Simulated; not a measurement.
# A low-energy model for TcCl2 (1T sheet): bands, U and J, part 2 of 3

Aim: U, U′ and J for the Tc t2g shell of TcCl2 (1T sheet).

Non-magnetic PBEsol, then constrained RPA, plane waves, PAW.

So far. Step 3 (Constrained RPA: Tc t2g, bands v3 to v1, 6×6×1 mesh …): On the Tc t2g shell, screening brings the on-site interaction from 12.2 eV down to U = 3.31 eV.

### 4. Constrained RPA: Tc d, bands v3 to c2, 6×6×1 mesh, medium accuracy

Level of this step: constrained RPA on PBEsol, plane waves, PAW.

input.yaml

```yaml
crystal:
  lattice:
    - [-2.28695259, 0.0, -2.28695259]
    - [0.0, 2.28695259, 2.28695259]
    - [17.38503569, 17.38503569, -17.38503569]
  atoms:
    - { symbol: Tc, position: [0.0, 0.0, 0.3180797022] }
    - { symbol: Cl, position: [0.3333333333, 0.6666666667, 0.3689287718] }
    - { symbol: Cl, position: [0.6666666667, 0.3333333333, 0.2672306326] }
  periodic: [true, true, false]
kpoints:
  mp_grid: { grid: [12, 12, 1] }
hamiltonian:
  xc: pbesol
scf:
  occupations: { method: gaussian, width: 0.08 }
  n_extra_bands: 19
  max_iter: 150
  lower_state_search: "off"
output:
  crpa:
    kmesh: [6, 6, 1]
    target_bands: [v3, c2]
    projections: [{ species: Tc, l: d, shell: 4 }]
  local_orbitals:
    kmesh: [12, 12, 1]
    orbitals: [{ species: Tc, l: d, shell: 4 }]
    window: { bands: [v3, c2] }
    seedname: lo
```

The run is started by

```console
dft run input.yaml --threads 4 --pin off --max-ram 14745MiB --backend cpu --events-out ev --progress --plain --runs-dir out
```

Numbers of over 12 decimals in the logs are rounded to 6 here.

The program printed:

```text
[...]
Crystal: 3 atoms, lattice volume = 272.779 Å³
Basis set: ecut = 500 eV, 6859 PW (Γ)
Bands: 34, of which v1, the nominal top of the filled ones, is band 15 counted from 1 (14 counted from 0)
Symmetry: 12 space group operations
[...]
k-points: 19 of 144
[...]
SCF iter   1: F=—  HF=-7460.735158 eV  |F-HF|=—  |Δ(HF+E_count)|=         —  Δρ=3.10e-2  dr2=4.14e0  ethr=3.10e-3  ⟨swp⟩=11.9  Hψ=5225  notcnv=0  defer=138
[...]
SCF iter   9: F=-7459.938264 eV  HF=-7459.938264 eV  |F-HF|=2.14e-8  |Δ(HF+E_count)|=   6.15e-7  Δρ=2.00e-6  dr2=8.84e-9  ethr=3.45e-10  ⟨swp⟩=19.8  Hψ=6104  notcnv=0
SCF 1 converged in 9 iterations: F = -7459.938264 eV  dr2 = 8.84e-9
[...]
cRPA screening: q 1/36
cRPA screening: q 2/36
cRPA screening: q 8/36 (q-point 3)
cRPA screening: q 14/36 (q-point 4)
cRPA screening: q 17/36 (q-point 8)
cRPA screening: q 23/36 (q-point 9)
cRPA screening: q 35/36 (q-point 15)
SCF converged after 9 iterations
Free energy (F): -7459.938264 eV
[...]
Internal energy: -7459.931593 eV  (E = F + TS)
E sigma→0 (E₀):  -7459.934928 eV
Entropy (-TS):   -0.006671 eV (-2.224 meV/atom)
Fermi energy:    -3.820128 eV
[...]
--- Band table (eV; the first three rows and the last of 19) ---
  k-point 0: bands = [... 11 lower, -7.7513, -5.8668, -5.5666, -5.5666, -3.1831, -3.1831, -0.9804, -0.3981, ... 15 higher]
  k-point 1: bands = [... 11 lower, -7.9222, -5.8293, -5.4624, -5.3728, -3.3361, -3.1843, -0.7378, -0.2507, ... 15 higher]
  k-point 2: bands = [... 11 lower, -8.2538, -5.9883, -5.1280, -4.9646, -3.4816, -3.1555, -0.1729, 0.1586, ... 15 higher]
  k-point 18: bands = [... 11 lower, -10.1142, -4.6201, -4.6201, -4.4348, -2.5840, -2.5840, 1.8016, 3.0319, ... 15 higher]
  the weakly bound empty levels are not read free of the cell's end (no_gap_told)
[...]
bands read: the sum over 34 bands ends inside a degenerate multiplet in 2 slots, whose members it reads at an even weight; the widest, k=14: bands 34 to 35 (counted from 1) at 1/2 each
  χ-basis size per q: N_G = 939..1011
[...]
Site 0, 4D, 5 of 5 d orbitals (Wannier functions 1, 2, 3, 4, 5; wannier90's mr 1, 2, 3, 4, 5):
      screened: U = 3.9673 eV, U' = 3.3452 eV, J = 0.2881 eV
      screened d-shell averages: U_bar = F0 = 3.4697 eV, J_bar = 0.4125 eV
      screened, to within: U = 1.2e-2 eV, U' = 1.2e-2 eV, J = 5.5e-4 eV
      screened d-shell averages, to within: U_bar = 1.1e-2 eV, J_bar = 7.7e-4 eV
      bare: V = 11.7436 eV, V' = 10.8557 eV, J = 0.3926 eV
      bare d-shell averages: V_bar = F0 = 11.0333 eV, J_bar = 0.5702 eV
[...]
```

Run time: 3 min. Hardware: 4 threads of Arm Neoverse V1, shared host; peak memory 1.9 GiB; 12 min of CPU time.

This step gave:

| Item | Value |
| --- | --- |
| U | 3.967 eV |
| U prime (inter-orbital) | 3.345 eV |
| J | 0.2881 eV |
| bare V | 11.74 eV |
| bare J | 0.3926 eV |
| stated bound on U | 0.01182 eV |
| U over bare V | 0.3378 |
| electrons in the window | 5.000 |
| head of the constrained inverse dielectric matrix | 0.6960 |
| least eigenvalue of the projection's overlap | 0.5763 |
| target functions | 5 |
| bands in the sums | 34 |
| r.m.s. miss of the model bands | 8.02e-4 eV |
| width of the target bands | 5.076 eV |
| weight of the projected orbitals in the window | 0.7718 |

On the Tc d shell, screening brings the on-site interaction from 11.7 eV down to U = 3.97 eV.

Kanamori averages over each shell's functions. Crpa shells, by row:

```csv
site,element,shell,orbitals,U (eV),U' (eV),J (eV),bare V (eV),bare V' (eV),bare J (eV),bound on U (eV)
1,Tc,4D,5,3.967,3.345,0.2881,11.74,10.86,0.3926,0.01182
```

Density-density elements U_iijj, eV. U matrix, by row:

```csv
orbital,Tc1 dz2,Tc1 dxz,Tc1 dyz,Tc1 dx2-y2,Tc1 dxy
Tc1 dz2,3.723,3.416,3.416,3.073,3.197
Tc1 dxz,3.416,4.13,3.44,3.27,3.44
Tc1 dyz,3.416,3.44,4.13,3.27,3.44
Tc1 dx2-y2,3.073,3.27,3.27,3.723,3.489
Tc1 dxy,3.197,3.44,3.44,3.489,4.13
```

Exchange elements U_ijji, eV. J matrix, by row:

```csv
orbital,Tc1 dz2,Tc1 dxz,Tc1 dyz,Tc1 dx2-y2,Tc1 dxy
Tc1 dz2,-,0.23,0.23,0.325,0.321
Tc1 dxz,0.23,-,0.331,0.291,0.331
Tc1 dyz,0.23,0.331,-,0.291,0.331
Tc1 dx2-y2,0.325,0.291,0.291,-,0.199
Tc1 dxy,0.321,0.331,0.331,0.199,-
```

Projected local orbitals of the target window. Electronic bands along the path, in eV, zero at the Fermi level; # counts the bands kept:

```csv
point,#1,#2,#3,#4,#5
Γ,-2.05,-1.75,-1.75,0.64,0.64
halfway,-2.47,-0.89,-0.72,0.58,0.76
M,-3.06,0.08,0.31,1.05,2.02
halfway,-2.13,-0.20,0.03,0.79,1.85
K,-0.80,-0.80,-0.61,1.24,1.24
halfway,-1.83,-1.56,-0.19,0.42,1.04
Γ,-2.05,-1.75,-1.75,0.64,0.64
```

The same for Kohn-Sham, solved directly:

```csv
point,#1,#2,#3,#4,#5
Γ,-2.05,-1.75,-1.75,0.64,0.64
M,-3.06,0.08,0.31,1.05,2.02
K,-0.80,-0.80,-0.61,1.24,1.24
Γ,-2.05,-1.75,-1.75,0.64,0.64
```

The first set of electronic bands as a text plot (rows in eV):

```
    1.9 |                 **********
    1.7 |               **          **       *****
    1.5 |                             ***  **     **
    1.3 |             **                 **
    1.1 |               ********        *           **
    0.9 |         ******        ********   **
    0.6 |***********                         **       ***********
    0.4 |   ******                             **************
    0.2 |                 *********          *******
    0.0 |               ********** **
   -0.2 |             **          ****     **       **
   -0.4 |           **               ****
   -0.6 |         ****                *****           ***
   -0.8 |         **                     **
   -1.1 |       **                      *  **            **
   -1.3 |     **                      **     **            **
   -1.5 |   ****                               **********
   -1.7 |*****                       *            **     ********
   -1.9 |                           *               *********
   -2.1 |*******                   *                         ****
   -2.3 |       **                *
   -2.5 |         **            **
   -2.7 |           ****       *
   -3.0 |               *******
         Γ                   M           K                      Γ
```

Onsite levels, by row:

```csv
orbital,level less Fermi level (eV)
Tc1 dz2,0.9667
Tc1 dxz,-1.069
Tc1 dyz,-1.069
Tc1 dx2-y2,0.9667
Tc1 dxy,-1.069
```

Largest distinct elements between sites. Hoppings, by row:

```csv
from,to,cell,distance (Å),t (eV)
Tc1 dxy,Tc1 dxy,-1 -1 0,3.234,-0.6455
Tc1 dx2-y2,Tc1 dx2-y2,-1 -1 0,3.234,-0.2527
Tc1 dz2,Tc1 dz2,0 -1 0,3.234,-0.1851
Tc1 dxz,Tc1 dxz,1 1 0,3.234,0.1437
Tc1 dx2-y2,Tc1 dx2-y2,-2 -2 0,6.468,0.125
Tc1 dz2,Tc1 dx2-y2,0 -1 0,3.234,-0.1171
Tc1 dz2,Tc1 dz2,0 -2 0,6.468,0.0834
Tc1 dxy,Tc1 dz2,-1 -1 0,3.234,0.075
Tc1 dz2,Tc1 dx2-y2,0 -2 0,6.468,0.0719
Tc1 dxy,Tc1 dz2,1 -1 0,5.602,0.0708
Tc1 dx2-y2,Tc1 dxz,-1 0 0,3.234,0.0649
Tc1 dx2-y2,Tc1 dxz,1 2 0,5.602,0.0613
```

### 5. Constrained RPA: Tc t2g + anion p, bands v9 to v1, 6×6×1 mesh, medium accuracy

input.yaml, the sections that differ from step 4:

```yaml
output:
  crpa:
    kmesh: [6, 6, 1]
    target_bands: [v9, v1]
    projections:
      - { species: Tc, l: d, shell: 4, orbitals: [dxz, dyz, dxy] }
      - { species: Cl, l: p, shell: 3 }
  local_orbitals:
    kmesh: [12, 12, 1]
    orbitals:
      - { species: Tc, l: d, shell: 4, orbitals: [dxz, dyz, dxy] }
      - { species: Cl, l: p, shell: 3 }
    window: { bands: [v9, v1] }
    seedname: lo
# crystal, kpoints, hamiltonian, scf: as in step 4
```

The program printed:

```text
[...]
Crystal: 3 atoms, lattice volume = 272.779 Å³
Basis set: ecut = 500 eV, 6859 PW (Γ)
Bands: 34, of which v1, the nominal top of the filled ones, is band 15 counted from 1 (14 counted from 0)
Symmetry: 12 space group operations
[...]
k-points: 19 of 144
[...]
SCF iter   1: F=—  HF=-7460.735158 eV  |F-HF|=—  |Δ(HF+E_count)|=         —  Δρ=3.10e-2  dr2=4.14e0  ethr=3.10e-3  ⟨swp⟩=11.9  Hψ=5225  notcnv=0  defer=138
[...]
SCF iter   9: F=-7459.938264 eV  HF=-7459.938264 eV  |F-HF|=2.14e-8  |Δ(HF+E_count)|=   6.15e-7  Δρ=2.00e-6  dr2=8.84e-9  ethr=3.45e-10  ⟨swp⟩=19.8  Hψ=6104  notcnv=0
SCF 1 converged in 9 iterations: F = -7459.938264 eV  dr2 = 8.84e-9
[...]
cRPA screening: q 1/36
cRPA screening: q 2/36
cRPA screening: q 6/36 (q-point 3)
cRPA screening: q 10/36 (q-point 4)
cRPA screening: q 12/36 (q-point 8)
cRPA screening: q 14/36 (q-point 9)
cRPA screening: q 18/36 (q-point 10)
cRPA screening: q 22/36 (q-point 11)
cRPA screening: q 26/36 (q-point 12)
cRPA screening: q 28/36 (q-point 15)
cRPA screening: q 30/36 (q-point 16)
cRPA screening: q 34/36 (q-point 17)
cRPA screening: q 36/36 (q-point 22)
SCF converged after 9 iterations
Free energy (F): -7459.938264 eV
[...]
Internal energy: -7459.931593 eV  (E = F + TS)
E sigma→0 (E₀):  -7459.934928 eV
Entropy (-TS):   -0.006671 eV (-2.224 meV/atom)
Fermi energy:    -3.820128 eV
[...]
--- Band table (eV; the first three rows and the last of 19) ---
  k-point 0: bands = [... 11 lower, -7.7513, -5.8668, -5.5666, -5.5666, -3.1831, -3.1831, -0.9804, -0.3981, ... 15 higher]
  k-point 1: bands = [... 11 lower, -7.9222, -5.8293, -5.4624, -5.3728, -3.3361, -3.1843, -0.7378, -0.2507, ... 15 higher]
  k-point 2: bands = [... 11 lower, -8.2538, -5.9883, -5.1280, -4.9646, -3.4816, -3.1555, -0.1729, 0.1586, ... 15 higher]
  k-point 18: bands = [... 11 lower, -10.1142, -4.6201, -4.6201, -4.4348, -2.5840, -2.5840, 1.8016, 3.0319, ... 15 higher]
  the weakly bound empty levels are not read free of the cell's end (no_gap_told)
[...]
χ-basis size per q: N_G = 939..1011
[...]
Each shell's averages of U are screened by what lies outside the whole window alone: parameters of one model of all the shells.
    Site 0, 4D, 3 of 5 d orbitals (Wannier functions 1, 2, 3; wannier90's mr 2, 3, 5):
      screened: U = 3.8328 eV, U' = 3.0191 eV, J = 0.3802 eV
      screened, to within: U = 1.1e-2 eV, U' = 1.1e-2 eV, J = 1.2e-3 eV
      bare: V = 14.0322 eV, V' = 12.8931 eV, J = 0.5529 eV
    Site 1, 3P, 3 of 3 p orbitals (Wannier functions 4, 5, 6; wannier90's mr 1, 2, 3):
      screened: U = 4.6024 eV, U' = 3.5859 eV, J = 0.4288 eV
      screened, to within: U = 1.2e-2 eV, U' = 1.2e-2 eV, J = 1.0e-3 eV
      bare: V = 13.2889 eV, V' = 11.6732 eV, J = 0.6689 eV
    Site 2, 3P, 3 of 3 p orbitals (Wannier functions 7, 8, 9; wannier90's mr 1, 2, 3):
      screened: U = 4.6024 eV, U' = 3.5859 eV, J = 0.4288 eV
      screened, to within: U = 1.2e-2 eV, U' = 1.2e-2 eV, J = 1.0e-3 eV
      bare: V = 13.2889 eV, V' = 11.6732 eV, J = 0.6689 eV
[...]
```

Wall time 6.1 min (4 threads); peak memory 2 GiB; 23 min of CPU time.

Numbers from this step:

* U: 3.833 eV
* U prime (inter-orbital): 3.019 eV
* J: 0.3802 eV
* bare V: 14.03 eV
* bare J: 0.5529 eV
* stated bound on U: 0.01007 eV
* U over bare V: 0.2731
* electrons in the window: 17.00
* head of the constrained inverse dielectric matrix: 0.6089
* least eigenvalue of the projection's overlap: 0.5835
* target functions: 9
* bands in the sums: 30
* r.m.s. miss of the model bands: 4.49e-4 eV
* width of the target bands: 8.908 eV
* weight of the projected orbitals in the window: 0.9631

On the Tc t2g shell, screening brings the on-site interaction from 14.0 eV down to U = 3.83 eV.

Kanamori averages over each shell's functions. Crpa shells, by row:

```csv
site,element,shell,orbitals,U (eV),U' (eV),J (eV),bare V (eV),bare V' (eV),bare J (eV),bound on U (eV)
1,Tc,4D,3,3.833,3.019,0.3802,14.03,12.89,0.5529,0.01007
2,Cl,3P,3,4.602,3.586,0.4288,13.29,11.67,0.6689,0.0112
3,Cl,3P,3,4.602,3.586,0.4288,13.29,11.67,0.6689,0.0112
```

Projected local orbitals of the target window. Electronic bands along the path, in eV, zero at the Fermi level; # counts the bands kept:

```csv
point,#6,#7,#8,#9
Γ,-3.93,-2.05,-1.75,-1.75
halfway,-4.70,-2.47,-0.89,-0.72
M,-4.88,-3.06,0.08,0.31
halfway,-5.71,-2.13,-0.20,0.03
K,-6.29,-0.80,-0.80,-0.61
halfway,-5.09,-1.83,-1.56,-0.19
Γ,-3.93,-2.05,-1.75,-1.75
```

The same for Kohn-Sham, solved directly:

```csv
point,#6,#7,#8,#9
Γ,-3.93,-2.05,-1.75,-1.75
M,-4.88,-3.06,0.08,0.31
K,-6.29,-0.80,-0.80,-0.61
Γ,-3.93,-2.05,-1.75,-1.75
```

The first set of electronic bands as a text plot (rows in eV, shown from -8.0 to 0.3 only):

```
    0.1 |               ************         *******
   -0.2 |             ****      ********   **       **
   -0.6 |         ****               ******           ***
   -0.9 |       ****                    *****            **
   -1.2 |     ****                    **     *****         **
   -1.6 |*****                       *         ******************
   -1.9 |*****                      *               *************
   -2.3 |     ****                **
   -2.6 |         ****          **
   -3.0 |             **********
   -3.3 |
   -3.7 |
   -4.0 |*****                                               ****
   -4.4 |     **                                           **
   -4.7 |   **  **************                           ****
   -5.1 |   ******            **                    *********
   -5.4 | **  **  ****          **                **  *****  ***
   -5.7 |*********    ****************       *****  *****  ******
   -6.1 | **    ************       *  ***  *********     **  ***
   -6.4 |   **    **        *****************  ***    ***  **
   -6.8 |     **    **************** *       **   ****   **
   -7.1 |       ******                ***  **       *****
   -7.5 |       *****************************************
   -7.8 |   ****      **              ***  *******       ****
         Γ                   M           K                      Γ
```

(Continued in part 3 of 3.)

[Paths, hosts, dates, memory and timing lines, banners, echoed tables and standing remarks are left out of the program output.]

[Logs are printed without paths, hosts, clocks, repeated set-up lines and the standing remarks that a program may print on its own settings, such as how far it seeks lower states.]

[Runs of the session that timed out or met a known fault of the program may be left out.]

[Hosts, paths, dates, database ids (printed as entryN), source tags and the programs' standing remarks are cut or masked in the printed files.]
